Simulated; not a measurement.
# What CaTiO3 (model cell, started as cubic perovskite with Ti in the octahedra) distorts into, part 3 of 3

Wanted: the energy along a soft mode of CaTiO3 (model cell, started as cubic perovskite with Ti in the octahedra) and the structure at the end.

DFT LDA, scalar-relativistic, plane waves, PAW; PAW set soft_1.

So far. Step 5 (Energy along the mode, all amplitudes (two of the runs …): The lowest of the steps tried is at 0.32 Å, 55.1 meV/atom below the parent; the bottom of the well need not coincide with a step. Step 7 (The new phase in its own primitive cell): The largest force component left is 0.011 meV/Å and the pressure is -0.004 GPa, within the tolerances set. The cell now holds 10.76 Å³/atom. The relaxed cell has a = 5.360, c = 12.971 Å (conventional setting).

**8. Modes of the new phase, k-mesh 6×6×6**

A relaxed structure may still be a saddle point, so its zone-centre modes are computed. The response to a homogeneous field gives the Born charges and the dielectric tensor.

File input.yaml:

```yaml
crystal:
  lattice:
    - [2.6798335888, 1.5472026439, 4.3236866418]
    - [-2.6798335888, 1.5472026439, 4.3236866418]
    - [0.0, -3.0944052877, 4.3236866418]
  atoms:
    - { symbol: Ca, position: [0.75, 0.75, 0.75] }
    - { symbol: Ca, position: [0.25, 0.25, 0.25] }
    - { symbol: Ti, position: [0.5, 0.5, 0.5] }
    - { symbol: Ti, position: [0.0, 0.0, 0.0] }
    - { symbol: O, position: [0.1773379178, 0.75, 0.3226620822] }
    - { symbol: O, position: [0.8226620822, 0.25, 0.6773379178] }
    - { symbol: O, position: [0.3226620822, 0.1773379178, 0.75] }
    - { symbol: O, position: [0.6773379178, 0.8226620822, 0.25] }
    - { symbol: O, position: [0.25, 0.6773379178, 0.8226620822] }
    - { symbol: O, position: [0.75, 0.3226620822, 0.1773379178] }
kpoints:
  mp_grid: { grid: [6, 6, 6] }
hamiltonian:
  xc: lda
  pseudopotentials: { kind: paw, paw: { folder: soft_1 }, xc_functional: pbe }
scf:
  occupations: { method: fixed }
output:
  eigenvalues: true
phonons:
  method: dfpt
  dielectric: true
  rigid_motions: translations
```

Started as:

```sh
$ dft run input.yaml --threads 4 --pin off --max-ram 16384MiB --backend cpu --events-out ev --progress --plain --runs-dir out
```

Numbers of over 12 decimals in the logs are rounded to 6 here.

What it wrote:

```text
[...]
Crystal: 10 atoms, lattice volume = 107.562 Å³
Basis set: ecut = 420 eV, 2085 PW (Γ), exchange–correlation on 72×72×72 points (8 copies of the dense FFT grid, shifted against one another)
Bands: 50, of which v1, the nominal top of the filled ones, is band 40 counted from 1 (39 counted from 0)
Symmetry: 12 space group operations
k-points: 112 of 216 (irreducible under 1 space group operation, time reversal used)
[...]
SCF iter   1: F=—  HF=-11796.555053 eV  |F-HF|=—  |Δ(HF+E_count)|=         —  Δρ=6.18e-2  dr2=4.28e0  ethr=3.10e-3  ⟨swp⟩=5.2  Hψ=18563  notcnv=0  defer=712
[...]
SCF iter  10: F=-11795.280930 eV  HF=-11795.280930 eV  |F-HF|=2.00e-11  |Δ(HF+E_count)|=  2.91e-10  Δρ=2.24e-7  dr2=3.89e-11  ethr=1.00e-12  ⟨swp⟩=17.6  Hψ=38076  notcnv=0
SCF 1 converged in 10 iterations: F = -11795.280930 eV  dr2 = 3.89e-11
[...]
NSCF: frozen V_eff on 6 k-points
DFPT response loops at Γ: preconditioner auto → Resta (q_TF=auto, 2.597 Å⁻¹)  ε∞=5.1 (no band partly filled); β = 1.00, the filter's whole step (`scf.mixing.beta` (0.50) is not read by the response loops at its default; to damp them type it under 1.00, their step now; it binds the ground state too); Broyden in place of MSR1
── the response to a field inside a basis, on 6×6×6 k-points: an SCF that follows is theirs, and a resumed run solves both again ──
Bands: 41, of which v1, the nominal top of the filled ones, is band 40 counted from 1 (39 counted from 0)
k-points: 28 of 216
[...]
Eigensolver: Dense (28 Hₖ)
SCF iter   1: F=—  HF=-11795.166316 eV  |F-HF|=—  |Δ(HF+E_count)|=         —  Δρ=4.43e-4  dr2=5.80e-5  ethr=1.00e-1
[...]
SCF iter   5: F=-11795.166333 eV  HF=-11795.166333 eV  |F-HF|=3.08e-9  |Δ(HF+E_count)|=   1.08e-8  Δρ=5.10e-6  dr2=1.99e-8  ethr=2.46e-10
SCF 1 converged in 5 iterations: F = -11795.166333 eV  dr2 = 1.99e-8
[...]
DFPT response loops at Γ: preconditioner auto → none (the input reference at scf.mixing.eps_inf says where Resta's filter doesn't serve); β = 0.50; Broyden in place of MSR1
SCF converged after 10 iterations
Free energy (F): -11795.280930 eV
[...]
Internal energy: -11795.280930 eV  (E = F + TS)
E sigma→0 (E₀):  -11795.280930 eV
Fermi energy:    9.347948 eV
[...]
--- Band table (eV; the first three rows and the last of 112) ---
  k-point 0: bands = [... 36 lower, 8.9188, 9.0534, 9.0534, 9.3479, 11.6937, 11.6937, 11.7047, 13.6940, ... 6 higher]
  k-point 1: bands = [... 36 lower, 8.8590, 9.0213, 9.0527, 9.1803, 11.9240, 11.9583, 11.9938, 13.7556, ... 6 higher]
  k-point 2: bands = [... 36 lower, 8.6795, 8.8843, 9.0084, 9.0580, 12.4520, 12.5259, 12.5425, 13.5659, ... 6 higher]
  k-point 111: bands = [... 36 lower, 8.4732, 8.4732, 8.5432, 8.5432, 13.0286, 13.0286, 13.2153, 13.2153, ... 6 higher]
--- Phonons (Γ-DFPT): 6 representative perturbations + reference, on 112 of 216 k-points (Σ response iterations 24) ---
  k mesh reduced under 1 symmetry operation, with k and −k counted as one. Each operation leaves every solved perturbation unchanged. A smaller set is not considered because the run solves the response to a homogeneous field
  ASR residual: 1.270e-4 → 0.000e0 eV/Å²; symmetrization residual: 7.009e-6 eV/Å²
  ASR residual per site (eV/Å²): 1.27e-4 1.27e-4 1.24e-4 1.24e-4 5.91e-5 5.91e-5 6.38e-5 6.38e-5 5.91e-5 5.91e-5
  Γ frequencies (cm⁻¹): -119.07 -62.80 -62.80 0.00 0.00 0.00 111.32 111.32 117.28 172.70 172.70 193.13 255.81 255.81 295.75 295.75 310.64 361.72 414.72 433.72 445.42 445.42 470.83 470.83 515.03 541.10 541.10 568.39 568.39 845.81
  ε∞ (high-frequency dielectric tensor):
        6.316816    -0.000000     0.000000
       -0.000000     6.316816    -0.000000
       -0.000000    -0.000000     6.229472
  softest optical mode at Γ: -119.07 cm⁻¹; the repairs (sum rule, projections) moved no ω² at Γ by more than (2.19 cm⁻¹)²
  Born effective charges Z* (e; rows j = field, columns β = displacement):
    site 0:
         2.52200   -0.00000    0.00000
         0.00000    2.52200   -0.00000
        -0.00000   -0.00000    2.36539
    site 1:
         2.52200   -0.00000   -0.00000
         0.00000    2.52200   -0.00000
        -0.00000   -0.00000    2.36539
    site 2:
         7.12096    0.82878   -0.00000
        -0.82878    7.12096   -0.00000
         0.00000   -0.00000    6.90235
    site 3:
         7.12096   -0.82878    0.00000
         0.82878    7.12096   -0.00000
        -0.00000   -0.00000    6.90235
    site 4:
        -3.75398    0.93472   -1.41735
         0.93472   -2.67466    0.81831
        -1.54740    0.89339   -3.08925
    site 5:
        -3.75398    0.93472   -1.41735
         0.93472   -2.67466    0.81831
        -1.54740    0.89339   -3.08925
    site 6:
        -2.13500   -0.00000    0.00000
         0.00000   -4.29364   -1.63661
        -0.00000   -1.78678   -3.08925
    site 7:
        -2.13500   -0.00000   -0.00000
         0.00000   -4.29364   -1.63661
        -0.00000   -1.78678   -3.08925
    site 8:
        -3.75398   -0.93472    1.41735
        -0.93472   -2.67466    0.81831
         1.54740    0.89339   -3.08925
    site 9:
        -3.75398   -0.93472    1.41735
        -0.93472   -2.67466    0.81831
         1.54740    0.89339   -3.08925
  Z* charge neutrality: 4.940e-3 e pre-enforcement
  solved inside a basis spanned on kpoints, on 6×6×6 k-points, its susceptibility summed on 10×10×10: ε∞ is read to err by 2.2e-2, Z* by 4.5e-2 e (field_mesh: kpoints solves on kpoints); Z* is corrected for what the basis lacks
  optical modes at Γ without the LO–TO term, one row a degenerate level:
      ω (cm⁻¹)  modes    IR ((D/Å)²/amu)
       -119.07      1            89.7811
        -62.80      2             0.0000
        111.32      2           189.9005
        117.28      1             0.0000
        172.70      2            28.8646
        193.13      1            34.1543
        255.81      2             0.0000
[...]
optical modes at Γ + LO–TO along q̂ = [1.0000, 0.0000, 0.0000]:
      ω (cm⁻¹)  modes    IR ((D/Å)²/amu)
[...]
optical modes at Γ + LO–TO along q̂ = [0.0000, 1.0000, 0.0000]:
      ω (cm⁻¹)  modes    IR ((D/Å)²/amu)
[...]
optical modes at Γ + LO–TO along q̂ = [0.0000, 0.0000, 1.0000]:
      ω (cm⁻¹)  modes    IR ((D/Å)²/amu)
[...]
295.75      2            45.4637
        310.64      1             0.0000
        361.72      1             0.0000
        414.72      1             0.0000
        415.73      1            11.0295
        433.72      1             0.0000
        445.42      2            14.5360
        470.83      2             0.0000
        541.10      2             0.0000
        568.39      2            57.0822
        782.34      1           151.0391
        845.81      1             0.0000
```

Run time: 65 s. Hardware: 4 threads of AMD EPYC 9R45, shared host; peak memory 2.7 GiB.

This step gave:

| Property | Result |
| --- | --- |
| sum-rule residual before enforcement | 1.27e-4 eV/Å² |
| miss of the charge sum rule | 0.004940 e |
| estimated error of the dielectric tensor | 0.02161 |
| estimated error of the Born charges | 0.04468 e |
| point group | -3m |
| highest optical mode at the zone centre (no LO-TO term) | 845.8 cm⁻¹ |
| lowest optical zone-centre mode | -119.1 cm⁻¹ |
| mean high-frequency dielectric constant | 6.288 |
| largest Born charge (third of the trace) | 7.048 e |
| top of the zone-centre spectrum with the field | 845.8 cm⁻¹ |

Without the LO-TO term. Patterns of degenerate modes are one choice out of their space. The modes at Γ (shares of kinetic energy by element, %) (negative means imaginary):

| mode | frequency (cm⁻¹) | symmetry | Ca % | Ti % | O % |
| --- | --- | --- | --- | --- | --- |
| 1 | -119.1 | A2u | 34 | 6 | 60 |
| 2 | -62.8 | Eg | 12 | 0 | 88 |
| 3 | -62.8 | Eg | 12 | 0 | 88 |
| 4 | 0.0 | acoustic | 29 | 35 | 35 |
| 5 | 0.0 | acoustic | 29 | 35 | 35 |
| 6 | 0.0 | acoustic | 29 | 35 | 35 |
| 7 | 111.3 | Eu | 3 | 29 | 69 |
| 8 | 111.3 | Eu | 3 | 29 | 69 |
| 9 | 117.3 | A2g | 96 | 0 | 4 |
| 10 | 172.7 | Eu | 26 | 37 | 37 |
| 11 | 172.7 | Eu | 26 | 37 | 37 |
| 12 | 193.1 | A2u | 36 | 59 | 5 |
| 13 | 255.8 | Eg | 88 | 0 | 12 |
| 14 | 255.8 | Eg | 88 | 0 | 12 |
| 15 | 295.8 | Eu | 42 | 3 | 55 |
| 16 | 295.8 | Eu | 42 | 3 | 55 |
| 17 | 310.6 | A1g | 0 | 0 | 100 |
| 18 | 361.7 | A1u | 0 | 7 | 93 |
| 19 | 414.7 | A2g | 4 | 0 | 96 |
| 20 | 433.7 | A1u | 0 | 93 | 7 |
| 21 | 445.4 | Eu | 0 | 95 | 5 |
| 22 | 445.4 | Eu | 0 | 95 | 5 |
| 23 | 470.8 | Eg | 0 | 0 | 100 |
| 24 | 470.8 | Eg | 0 | 0 | 100 |
| 25 | 515.0 | A2u | 1 | 0 | 99 |
| 26 | 541.1 | Eg | 0 | 0 | 100 |
| 27 | 541.1 | Eg | 0 | 0 | 100 |
| 28 | 568.4 | Eu | 0 | 0 | 100 |
| 29 | 568.4 | Eu | 0 | 0 | 100 |
| 30 | 845.8 | A2g | 0 | 0 | 100 |

Displacements in mode 1 (-119.1 cm⁻¹), the largest set to 1:
```
Ca1  0.00  0.00  0.83
Ca2  0.00  0.00  0.83
Ti3  0.00  0.00  0.31
Ti4  0.00  0.00  0.31
O5   0.13 -0.07 -1.00
O6   0.13 -0.07 -1.00
O7   0.00  0.14 -1.00
O8   0.00  0.14 -1.00
O9  -0.13 -0.07 -1.00
O10 -0.13 -0.07 -1.00
```

Displacements in mode 25 (515.0 cm⁻¹), the largest set to 1:
```
Ca1  0.00  0.00 -0.09
Ca2  0.00  0.00 -0.09
Ti3  0.00  0.00 -0.01
Ti4  0.00  0.00 -0.01
O5   0.87 -0.50  0.08
O6   0.87 -0.50  0.08
O7   0.00  1.00  0.08
O8   0.00  1.00  0.08
O9  -0.87 -0.50  0.08
O10 -0.87 -0.50  0.08
```

Optical modes at the zone centre, without and with the macroscopic field of the longitudinal modes; each column is sorted by frequency, so a row need not hold one and the same mode. Modes with and without the field, by row:

| rank among optical modes | no field (cm⁻¹) | q along (1, 0, 0) (cm⁻¹) | q along (0, 0, 1) (cm⁻¹) |
| --- | --- | --- | --- |
| 1 | -119.1 | -119.1 | -62.8 |
| 2 | -62.8 | -62.8 | -62.8 |
| 3 | -62.8 | -62.8 | 111.3 |
| 4 | 111.3 | 111.3 | 111.3 |
| 5 | 111.3 | 117.3 | 117.3 |
| 6 | 117.3 | 165 | 144.7 |
| 7 | 172.7 | 172.7 | 172.7 |
| 8 | 172.7 | 193.1 | 172.7 |
| 9 | 193.1 | 255.8 | 255.8 |
| 10 | 255.8 | 255.8 | 255.8 |
| 11 | 255.8 | 268 | 295.8 |
| 12 | 295.8 | 295.8 | 295.8 |
| 13 | 295.8 | 310.6 | 310.6 |
| 14 | 310.6 | 361.7 | 361.7 |
| 15 | 361.7 | 414.7 | 414.7 |
| 16 | 414.7 | 424.1 | 415.7 |
| 17 | 433.7 | 433.7 | 433.7 |
| 18 | 445.4 | 445.4 | 445.4 |
| 19 | 445.4 | 470.8 | 445.4 |
| 20 | 470.8 | 470.8 | 470.8 |
| 21 | 470.8 | 503.3 | 470.8 |
| 22 | 515 | 515 | 541.1 |
| 23 | 541.1 | 541.1 | 541.1 |
| 24 | 541.1 | 541.1 | 568.4 |
| 25 | 568.4 | 568.4 | 568.4 |
| 26 | 568.4 | 803.8 | 782.3 |
| 27 | 845.8 | 845.8 | 845.8 |

Born charge (rows field, columns displacement) (e), principal values of the symmetric part by kind of site:

| atom | atoms with these values | low | middle | high | mean |
| --- | --- | --- | --- | --- | --- |
| Ca1 | 2 | 2.37 | 2.52 | 2.52 | 2.47 |
| Ti3 | 2 | 6.90 | 7.12 | 7.12 | 7.05 |
| O5 | 6 | -5.51 | -2.14 | -1.88 | -3.17 |

In full for Ca1:

```
2.52 0.00 0.00
0.00 2.52 0.00
0.00 0.00 2.37
```

High-frequency dielectric tensor:

```
6.32 0.00 0.00
0.00 6.32 0.00
0.00 0.00 6.23
```

Transverse modes; imaginary modes are left out. Lines of the infrared spectrum (strongest = 100):

| position (cm⁻¹) | label | relative intensity |
| --- | --- | --- |
| 111 | Eu | 100 |
| 117 | A2g | 0.0 |
| 173 | Eu | 15 |
| 193 | A2u | 18 |
| 256 | Eg | 0.0 |
| 296 | Eu | 24 |
| 311 | A1g | 0.0 |
| 362 | A1u | 0.0 |
| 415 | A2g | 0.0 |
| 434 | A1u | 0.0 |
| 445 | Eu | 7.7 |
| 471 | Eg | 0.0 |
| 515 | A2u | 20 |
| 541 | Eg | 0.0 |
| 568 | Eu | 30 |
| 846 | A2g | 0.0 |

Before it was imposed, the acoustic sum rule was missed by 1.3e-4 eV/Å² and the charge sum rule by 0.0049 e. Small misses are needed for a sound result but don't prove that mesh and cutoff are converged. The lowest optical mode is imaginary, 119.1i cm⁻¹, so the energy falls along it.

**9. Summary of results**

| Quantity | Value |
| --- | --- |
| unstable mode of the parent | q = (-0.5, -0.5, -0.5), 221i cm⁻¹ |
| depth at the lowest point sampled | 55.1 meV/atom |
| largest atomic shift at that point | 0.32 Å |
| space group reached (within 0.01 Å) | R-3c |
| energy gained over the parent (first relaxation, on the mesh of the frozen mode) | 64.2 meV/atom |
| volume per atom, phase reached | 10.8 Å³ |
| gap on the k-mesh, phase reached | 2.35 eV |
| lowest optical zone-centre mode, phase reached | -119 cm⁻¹ |
| highest optical mode at the zone centre (no LO-TO term), phase reached | 846 cm⁻¹ |

In words: Along this mode the structure falls into R-3c, 64.2 meV/atom below the parent. At the parent's cell the well is 55.14 meV/atom deep on the steps tried, with its lowest point at a shift of 0.32 Å. Relaxing atoms and cell changes the gain by +9.09 meV/atom against the lowest step (energies at zero smearing). The new phase still has an imaginary mode at the zone centre of its cell, so it is a saddle point on the way to a lower structure. Of the 4 patterns followed to their end from this parent, this one ends 4.03 meV/atom above the lowest, Imma. Each path keeps the symmetry of its pattern, so a lower phase may lie along a pattern not tried. The PAW files were made for PBE and serve the other functionals too. The starting cell was built on a prototype and not taken from a measurement, so the phase need not exist.

[Logs are printed without paths, hosts, clocks, repeated set-up lines and the standing remarks that a program may print on its own settings, such as how far it seeks lower states.]

[Hosts, paths, dates, database ids (printed as entryN), source tags and the programs' standing remarks are cut or masked in the printed files.]
